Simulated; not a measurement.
## Generalised stacking fault on (111) (glide set) of a Ge-Sn solid solution (48 atoms): a reference run and its variants

The cell holds 48 atoms: 34 Ge and 14 Sn. Cell: a = 8.334 Å, b = 7.218 Å, c = 20.806 Å, α = 90.0°, β = 80.4°, γ = 90.0°. It derives from Ge and Sn. Diamond-structure Ge lattice (a = 5.8932 Å, the value set for the mixture), cell with z along [111], 2 x 1 x 2 periods; the third cell vector is tilted by 0.833 of 1/2[1-10] and lengthened by 0.1 Å, so the cell holds one fault (glide set); displaced by a Gaussian of 0.01 Å; 14 of 48 Ge sites given to Sn at random (lattice constant by Vegard's rule between Ge and Sn).

Geometry: as built.

Reference run: Kohn-Sham DFT, PBE, PAW (set soft_2), plane waves, cutoff 420 eV, k-mesh 2×2×1, gaussian smearing of 0.025 eV.

- r.m.s. force component: 2.175 eV/Å
- pressure: 7.513 GPa
- spacing of highest filled and lowest empty level: 0.0301 eV
- SCF cycles: 10
- time: 27 s on 8 threads of Intel Xeon Platinum 8488C (Sapphire Rapids), shared host

**Question.** The same geometry is run again with each of these changes. How far do the results move, and how long does each run take?
- cutoff 200 eV
- support functions high
- dispersion D3(BJ)
- functional RPBE
- cutoff 250 eV
- support functions medium
- hamiltonian.xc = "revpbe", scf.eigensolver.kind = "davidson", scf.occupations.method = "cold" and scf.occupations.width = 0.1

Each row is set against the plane-wave reference (Kohn-Sham DFT, PBE, PAW (set soft_2), plane waves; r.m.s. force component 2.17 eV/Å). Energies are set beside the reference only for runs with its functional, potentials and electron count. The program adds a Pulay correction for the finite basis to its stress, so pressure follows the cutoff otherwise than in a code without one. Times are for 8 threads of Intel Xeon Platinum 8488C (Sapphire Rapids), shared host. The reference's time includes the DOS, ELF and grids, which some other runs skip.

| run | Δ force, r.m.s. (meV/Å) | share of r.m.s. force (%) | Δ energy (meV/atom) | Δ pressure (GPa) | cycles | time | host memory (GiB) |
| --- | --- | --- | --- | --- | --- | --- | --- |
| reference | - | - | - | - | 10 | 27 s | 8.3 |
| cutoff 200 eV | 164 | 7.56 | 7601 | -1.38 | 13 | 12 s | 3.2 |
| support functions high | 2.74 | 0.126 | -1.46 | -0.0072 | 21 | 3.2 min | 5.7 |
| dispersion D3(BJ) | 51.1 | 2.35 | - | -1.72 | 10 | 26 s | 8.3 |
| functional RPBE | 44.8 | 2.06 | - | 1.68 | 11 | 28 s | 8.3 |
| cutoff 250 eV | 69.4 | 3.19 | 1033 | -0.793 | 10 | 14 s | 4.3 |
| support functions medium | 1.69 | 0.0776 | -1.42 | -0.0022 | 13 | 58 s | 2.7 |
| hamiltonian.xc = "revpbe", scf.eigensolver.kind = "davidson", scf.occupations.method = "cold" and scf.occupations.width = 0.1 | 34.7 | 1.60 | - | 1.21 | 10 | 39 s | 8.8 |

Among the changes of functional, dispersion, potentials or spin set against this reference that can be judged, dispersion D3(BJ) moves the forces most, by 51 meV/Å r.m.s. (2.3 %). Left aside, for changing more than the model or being in doubt: hamiltonian.xc = "revpbe", scf.eigensolver.kind = "davidson", scf.occupations.method = "cold" and scf.occupations.width = 0.1 (35 meV/Å). Among numerical settings the force difference runs from 1.7 meV/Å (support functions medium) to 164 meV/Å (cutoff 200 eV). At 48 atoms the fastest of the runs at a preset level, support functions medium, takes roughly 2.1 times the time of plane waves (whose run also made extra analyses, so the like-for-like ratio is larger), in 13 SCF cycles against 10. Differences between support functions and plane waves include what basis error the plane-wave run still has. 

[Hosts, paths, dates, database ids (printed as entryN), source tags and the programs' standing remarks are cut or masked in the printed files.]
